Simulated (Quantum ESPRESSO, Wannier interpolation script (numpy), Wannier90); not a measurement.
# 1T MoFI monolayer: anomalous Hall and Nernst conductivities from Wannier functions, part 2 of 3

Aim: the intrinsic anomalous Hall and Nernst conductivities of 1T MoFI monolayer, and how far they are converged.

Quantum ESPRESSO and Wannier90; PBE with U = 1 eV on Mo, plane waves, spinors with spin–orbit coupling; Wannier interpolation.

So far. Step 3 (Relaxation): Over 13 geometries the lattice constant goes from 3.628 to 3.668 Å and the thickness between the outer atoms from 2.80 to 2.75 Å; the total force ends at 0.011 eV/Å. Step 4 (Self-consistent run): The run ends ferromagnetic, in the typed pattern.

**8. Wannier90**

Level of this step: PBE+U plane-wave DFT on spinors with spin-orbit coupling, PseudoDojo norm-conserving fully relativistic potentials; Wannier functions (Wannier90).

The subspace is chosen for smoothness across the zone with the frozen states kept; with no localisation steps the functions are the projections of the trial orbitals on that subspace.

w.win

```
num_wann = 28
num_bands = 94
exclude_bands = 1-8
dis_win_max = 19.53
dis_froz_max = 3.14
dis_num_iter = 40
dis_conv_tol = 1e-7
dis_mix_ratio = 0.8
num_iter = 0
conv_tol = 1e-6
conv_window = 4
num_print_cycles = 50
guiding_centres = true
spinors = true
spn_formatted = true
write_u_matrices = true
begin projections
f=0.000000,0.000000,0.514688:s;d
f=0.333333,0.666667,0.578666:s;p
f=0.666667,0.333333,0.406646:s;p
end projections
begin unit_cell_cart
ang
 3.66771246 0.00000000 0.00000000
 -1.83385623 3.17633216 0.00000000
 0.00000000 0.00000000 15.96000000
end unit_cell_cart
begin atoms_frac
Mo 0.00000000 0.00000000 0.51468759
F 0.33333333 0.66666667 0.57866609
I 0.66666667 0.33333333 0.40664632
end atoms_frac
mp_grid = 4 4 1
begin kpoints
 0.0000000000 0.0000000000 0.0000000000
 0.0000000000 0.2500000000 0.0000000000
 0.0000000000 0.5000000000 0.0000000000
 ... (the rest of the uniform mesh)
end kpoints
```

Run with:

```sh
$ OMP_NUM_THREADS=1 mpirun -n 4 wannier90.x w > wannier90.out
```

Output:

```text
[excerpt: banners, tables of k-points and intermediate centres left out]
                                    SYSTEM
                                    ------
                              Lattice Vectors (Ang)
                    a_1     3.667712   0.000000   0.000000
                    a_2    -1.833856   3.176332   0.000000
                    a_3     0.000000   0.000000  15.960000
                   Unit Cell Volume:     185.93197  (Ang^3)
                        Reciprocal-Space Vectors (Ang^-1)
                    b_1     1.713107   0.989063  -0.000000
                    b_2     0.000000   1.978126   0.000000
                    b_3     0.000000  -0.000000   0.393683
 *----------------------------------------------------------------------------*
 |   Site       Fractional Coordinate          Cartesian Coordinate (Ang)     |
 +----------------------------------------------------------------------------+
 | mo   1   0.00000   0.00000   0.51469   |    0.00000   0.00000   8.21441    |
 | f    1   0.33333   0.66667   0.57867   |   -0.00000   2.11755   9.23551    |
 | i    1   0.66667   0.33333   0.40665   |    1.83386   1.05878   6.49008    |
 *----------------------------------------------------------------------------*
                                ------------
[... cut ...]
  WF centre and spread   10  ( -0.000000,  0.008784,  8.120422 )     1.49321109
  WF centre and spread   11  ( -0.000000,  0.018943,  8.142166 )     1.37549059
  WF centre and spread   12  ( -0.000000, -0.008895,  8.120423 )     1.49318395
  WF centre and spread   13  ( -0.000017,  2.117564,  9.229543 )     0.49465573
  WF centre and spread   14  ( -0.000017,  2.117564,  9.229633 )     0.50580688
  WF centre and spread   15  ( -0.000000,  2.117555,  9.217559 )     0.58643137
  WF centre and spread   16  ( -0.000000,  2.117555,  9.220439 )     0.58407609
  WF centre and spread   17  (  0.000012,  2.122162,  9.209784 )     0.59694473
  WF centre and spread   18  (  0.000012,  2.122683,  9.214532 )     0.57906976
  WF centre and spread   19  ( -0.000001,  2.112870,  9.209784 )     0.59694235
  WF centre and spread   20  ( -0.000001,  2.112346,  9.214532 )     0.57906667
  WF centre and spread   21  (  1.833873,  1.058768,  6.507419 )     1.38135827
  WF centre and spread   22  (  1.833873,  1.058768,  6.508438 )     1.38006521
  WF centre and spread   23  (  1.833857,  1.058777,  6.476978 )     2.37722196
  WF centre and spread   24  (  1.833857,  1.058777,  6.496353 )     2.27358651
  WF centre and spread   25  (  1.833839,  1.047913,  6.507802 )     2.07129634
  WF centre and spread   26  (  1.833839,  1.053651,  6.495265 )     2.05802381
  WF centre and spread   27  (  1.833857,  1.070356,  6.507802 )     2.07135576
  WF centre and spread   28  (  1.833857,  1.064218,  6.495264 )     2.05805157
  Sum of centres and spreads ( 14.670852, 25.409450,225.425976 )    39.87872213
         Spreads (Ang^2)       Omega I      =    29.274184477
        ================       Omega D      =     0.072405224
                               Omega OD     =    10.532132448
    Final Spread (Ang^2)       Omega Total  =    39.878722149
 Writing checkpoint file w.chk... done
 *---------------------------------------------------------------------------*
 |                               PLOTTING                                    |
 *---------------------------------------------------------------------------*
 *===========================================================================*
 *===========================================================================*
 All done: wannier90 exiting
```

Hardware: 4 MPI ranks of Arm Neoverse V1, shared host.

Wannier90's subspace iteration was stopped at its cap, which is common practice; the check of the interpolation is the first test of the model.

This step gave:

| Property | Result |
| --- | --- |
| gauge-invariant spread | 29.27 Å² |
| diagonal spread | 0.07241 Å² |
| off-diagonal spread | 10.53 Å² |
| total spread | 39.88 Å² |

**9. Check of the interpolation**

Before any sum the model is held against the path.

w.win

```
(the same file with)
geninterp = true
```

Run with:

```sh
$ OMP_NUM_THREADS=1 postw90.x w > geninterp.out
```

Output:

```text
[excerpt: banners, tables of k-points and intermediate centres left out]
                                    SYSTEM
                                    ------
                              Lattice Vectors (Ang)
                    a_1     3.667712   0.000000   0.000000
                    a_2    -1.833856   3.176332   0.000000
                    a_3     0.000000   0.000000  15.960000
                   Unit Cell Volume:     185.93197  (Ang^3)
                        Reciprocal-Space Vectors (Ang^-1)
                    b_1     1.713107   0.989063  -0.000000
                    b_2     0.000000   1.978126   0.000000
                    b_3     0.000000  -0.000000   0.393683
 *----------------------------------------------------------------------------*
 |   Site       Fractional Coordinate          Cartesian Coordinate (Ang)     |
 +----------------------------------------------------------------------------+
 | mo   1   0.00000   0.00000   0.51469   |    0.00000   0.00000   8.21441    |
 | f    1   0.33333   0.66667   0.57867   |   -0.00000   2.11755   9.23551    |
 | i    1   0.66667   0.33333   0.40665   |    1.83386   1.05878   6.49008    |
 *----------------------------------------------------------------------------*
 *-------------------------------- POSTW90 -----------------------------------*
 |  Number of Wannier Functions               :                28             |
 |  Number of electrons per state             :                 1             |
 |  Scissor shift applied to conduction bands :             0.000             |
 |  Number of valence bands                   :       not defined             |
 |  Fermi energy (eV)                         :             0.000             |
 |  Output verbosity (1=low, 5=high)          :                 1             |
[... cut ...]
 *----------------------------------------------------------------------------*
 *----------------------------------------------------------------------------*
 *------------------------Generic Band Interpolation--------------------------*
 |  Compute Properties at given k-points      :                 T             |
 |  Calculate band gradients                  :                 F             |
 |  Write data into a single file             :                 T             |
 *----------------------------------------------------------------------------*
 *---------------------------------- K-MESH ----------------------------------*
 +----------------------------------------------------------------------------+
 |                    Distance to Nearest-Neighbour Shells                    |
 |                    ------------------------------------                    |
 |          Shell             Distance (Ang^-1)          Multiplicity         |
 |          -----             -----------------          ------------         |
 +----------------------------------------------------------------------------+
 | The b-vectors are chosen automatically                                     |
 | The following shells are used:                       1,  2                 |
 +----------------------------------------------------------------------------+
 |                        Shell   # Nearest-Neighbours                        |
 |                        -----   --------------------                        |
 |                          1               2                                 |
 |                          2               6                                 |
 +----------------------------------------------------------------------------+
 | Completeness relation is fully satisfied [Eq. (B1), PRB 56, 12847 (1997)]  |
 +----------------------------------------------------------------------------+
 |                  b_k Vectors (Ang^-1) and Weights (Ang^2)                  |
 |                  ----------------------------------------                  |
 |            No.         b_k(x)      b_k(y)      b_k(z)        w_b           |
 |            ---        --------------------------------     --------        |
 +----------------------------------------------------------------------------+
 |                           b_k Directions (Ang^-1)                          |
 |                           -----------------------                          |
 |            No.           x           y           z                         |
 |            ---        --------------------------------                     |
 +----------------------------------------------------------------------------+
 Reading restart information from file w.chk :
 written on   at 00:03:12 ... done
 *---------------------------------------------------------------------------*
 |                      Generic Band Interpolation routines                  |
 *---------------------------------------------------------------------------*
 |                                All done.                                  |
 *---------------------------------------------------------------------------*
 *===========================================================================*
 *===========================================================================*
 All done: postw90 exiting
```

The job ended (1 MPI rank).

Wannier model against the run's bands. Electronic bands along the path, in eV, zero at the Fermi level; # counts the bands kept:

| point | #7 | #8 | #9 | #10 | #11 | #12 | #13 | #14 |
| --- | --- | --- | --- | --- | --- | --- | --- | --- |
| Γ | -1.99 | -1.98 | -1.95 | -0.32 | -0.18 | 0.15 | 1.11 | 1.13 |
| halfway | -2.27 | -1.44 | -1.31 | -0.51 | 0.34 | 0.53 | 0.69 | 1.15 |
| M | -2.50 | -1.22 | -1.01 | -0.80 | 1.04 | 1.15 | 1.25 | 1.26 |
| halfway | -2.10 | -1.34 | -1.07 | -0.39 | 0.54 | 0.90 | 1.04 | 1.43 |
| K | -1.70 | -1.54 | -1.09 | -0.11 | 0.13 | 0.69 | 1.01 | 1.10 |
| halfway | -2.07 | -1.61 | -1.15 | -0.26 | 0.33 | 0.59 | 0.80 | 0.94 |
| Γ | -1.99 | -1.98 | -1.95 | -0.32 | -0.18 | 0.15 | 1.11 | 1.13 |

The same for DFT:

| point | #7 | #8 | #9 | #10 | #11 | #12 | #13 | #14 |
| --- | --- | --- | --- | --- | --- | --- | --- | --- |
| Γ | -1.99 | -1.98 | -1.95 | -0.32 | -0.18 | 0.15 | 1.11 | 1.13 |
| M | -2.50 | -1.22 | -1.01 | -0.80 | 1.04 | 1.15 | 1.25 | 1.26 |
| K | -1.71 | -1.57 | -1.08 | -0.10 | 0.18 | 0.74 | 0.97 | 1.09 |
| Γ | -1.99 | -1.98 | -1.95 | -0.32 | -0.18 | 0.15 | 1.11 | 1.13 |

Read from the output:

* miss along the path near the Fermi energy, r.m.s.: 0.0289 eV
* miss along the path near the Fermi energy, largest: 0.1683 eV

**10. Hall conductivity by postw90**

postw90 sums the same curvature point by point at zero temperature, here on a coarse mesh as a check of size and sign.

w.win

```
(the same file with)
berry = true
berry_task = ahc
berry_kmesh = 48 48 1
fermi_energy_min = 0.1946
fermi_energy_max = 2.1946
fermi_energy_step = 0.1
```

Run with:

```sh
$ OMP_NUM_THREADS=1 mpirun -n 4 postw90.x w > ahc.out
```

Output:

```text
[excerpt: banners, tables of k-points and intermediate centres left out]
                                    SYSTEM
                                    ------
                              Lattice Vectors (Ang)
                    a_1     3.667712   0.000000   0.000000
                    a_2    -1.833856   3.176332   0.000000
                    a_3     0.000000   0.000000  15.960000
                   Unit Cell Volume:     185.93197  (Ang^3)
                        Reciprocal-Space Vectors (Ang^-1)
                    b_1     1.713107   0.989063  -0.000000
                    b_2     0.000000   1.978126   0.000000
                    b_3     0.000000  -0.000000   0.393683
 *----------------------------------------------------------------------------*
 |   Site       Fractional Coordinate          Cartesian Coordinate (Ang)     |
 +----------------------------------------------------------------------------+
 | mo   1   0.00000   0.00000   0.51469   |    0.00000   0.00000   8.21441    |
 | f    1   0.33333   0.66667   0.57867   |   -0.00000   2.11755   9.23551    |
 | i    1   0.66667   0.33333   0.40665   |    1.83386   1.05878   6.49008    |
 *----------------------------------------------------------------------------*
 *-------------------------------- POSTW90 -----------------------------------*
 |  Number of Wannier Functions               :                28             |
 |  Number of electrons per state             :                 1             |
 |  Scissor shift applied to conduction bands :             0.000             |
 |  Number of valence bands                   :       not defined             |
 |  Fermi energy     :      21 steps from    0.195 to    2.195 eV             |
 |  Output verbosity (1=low, 5=high)          :                 1             |
[... cut ...]
 ==========     0.0538     0.0256  -141.3036
 Fermi energy (ev):    1.1946
  Points triggering refinement:    0( 0.00%)
 AHC (S/cm)       x          y          z
 ==========     0.0602     0.1316   -76.3806
 Fermi energy (ev):    1.2946
  Points triggering refinement:    2( 0.09%)
 AHC (S/cm)       x          y          z
 ==========     0.1700    -1.8125  -154.8663
 Fermi energy (ev):    1.3946
  Points triggering refinement:    0( 0.00%)
 AHC (S/cm)       x          y          z
 ==========     0.0711     0.0780   -57.5225
 Fermi energy (ev):    1.4946
  Points triggering refinement:    0( 0.00%)
 AHC (S/cm)       x          y          z
 ==========     0.1194    -0.1068  -103.7564
 Fermi energy (ev):    1.5946
  Points triggering refinement:    0( 0.00%)
 AHC (S/cm)       x          y          z
 ==========     0.0430     0.0818  -297.6576
 Fermi energy (ev):    1.6946
  Points triggering refinement:   16( 0.69%)
 AHC (S/cm)       x          y          z
 ==========    -0.3569     0.6798  -447.0165
 Fermi energy (ev):    1.7946
  Points triggering refinement:    2( 0.09%)
 AHC (S/cm)       x          y          z
 ==========     0.4949    -0.2998   -84.2842
 Fermi energy (ev):    1.8946
  Points triggering refinement:   17( 0.74%)
 AHC (S/cm)       x          y          z
 ==========    -0.0888     0.7755  -138.5278
 Fermi energy (ev):    1.9946
  Points triggering refinement:   22( 0.95%)
 AHC (S/cm)       x          y          z
 ==========     0.5211     0.5095  -239.4230
 Fermi energy (ev):    2.0946
  Points triggering refinement:   25( 1.09%)
 AHC (S/cm)       x          y          z
 ==========    -2.0834    -3.1769   198.1846
 Fermi energy (ev):    2.1946
  Points triggering refinement:    7( 0.30%)
 AHC (S/cm)       x          y          z
 ==========     0.1538     0.0809  -249.0316
 *===========================================================================*
 *===========================================================================*
 All done: postw90 exiting
```

Hardware: 4 MPI ranks.

T = 0 K, mesh [48, 48, 1]. Table of anomalous Hall conductivity, xy by shift of the Fermi energy, zero at the Fermi energy typed for the model:

| shift of the Fermi energy (eV) | anomalous Hall conductivity, xy (e²/h) |
| --- | --- |
| -1.000 | -0.03 |
| -0.900 | 0.007 |
| -0.800 | 0 |
| -0.700 | -0.01 |
| -0.600 | -0.014 |
| -0.500 | -0.019 |
| -0.400 | -0.028 |
| -0.300 | -0.582 |
| -0.200 | -0.863 |
| -0.100 | -0.582 |
| 0.000 | -0.315 |
| 0.100 | -0.638 |
| 0.200 | -0.237 |
| 0.300 | -0.428 |
| 0.400 | -1.23 |
| 0.500 | -1.84 |
| 0.600 | -0.347 |
| 0.700 | -0.571 |
| 0.800 | -0.986 |
| 0.900 | 0.817 |
| 1.000 | -1.03 |

The scan is centred on the Fermi energy typed for the model. At zero temperature and on this coarse mesh it is a rough check: at zero shift it gives -0.315 against -0.473 from the script's dense sum, whose Fermi energy is moved by -48 meV.

(Continued in part 3 of 3.)

[Logs and program files are shortened in this print: banners, set-up blocks, solver, clock and traceback lines can be left out without a mark of their own.]

[Logs are printed without paths, hosts, clocks, repeated set-up lines and the standing remarks that a program may print on its own settings, such as how far it seeks lower states.]

[Hosts, paths, dates, database ids (printed as entryN), source tags and the programs' standing remarks are cut or masked in the printed files.]

[Where a cell is said to come from a database of computed structures, the database is the Materials Project.]

[Lattice constants of own cells that a recipe calls measured were typed without a cited source.]

[This study's Quantum ESPRESSO runs used version 7.5.]
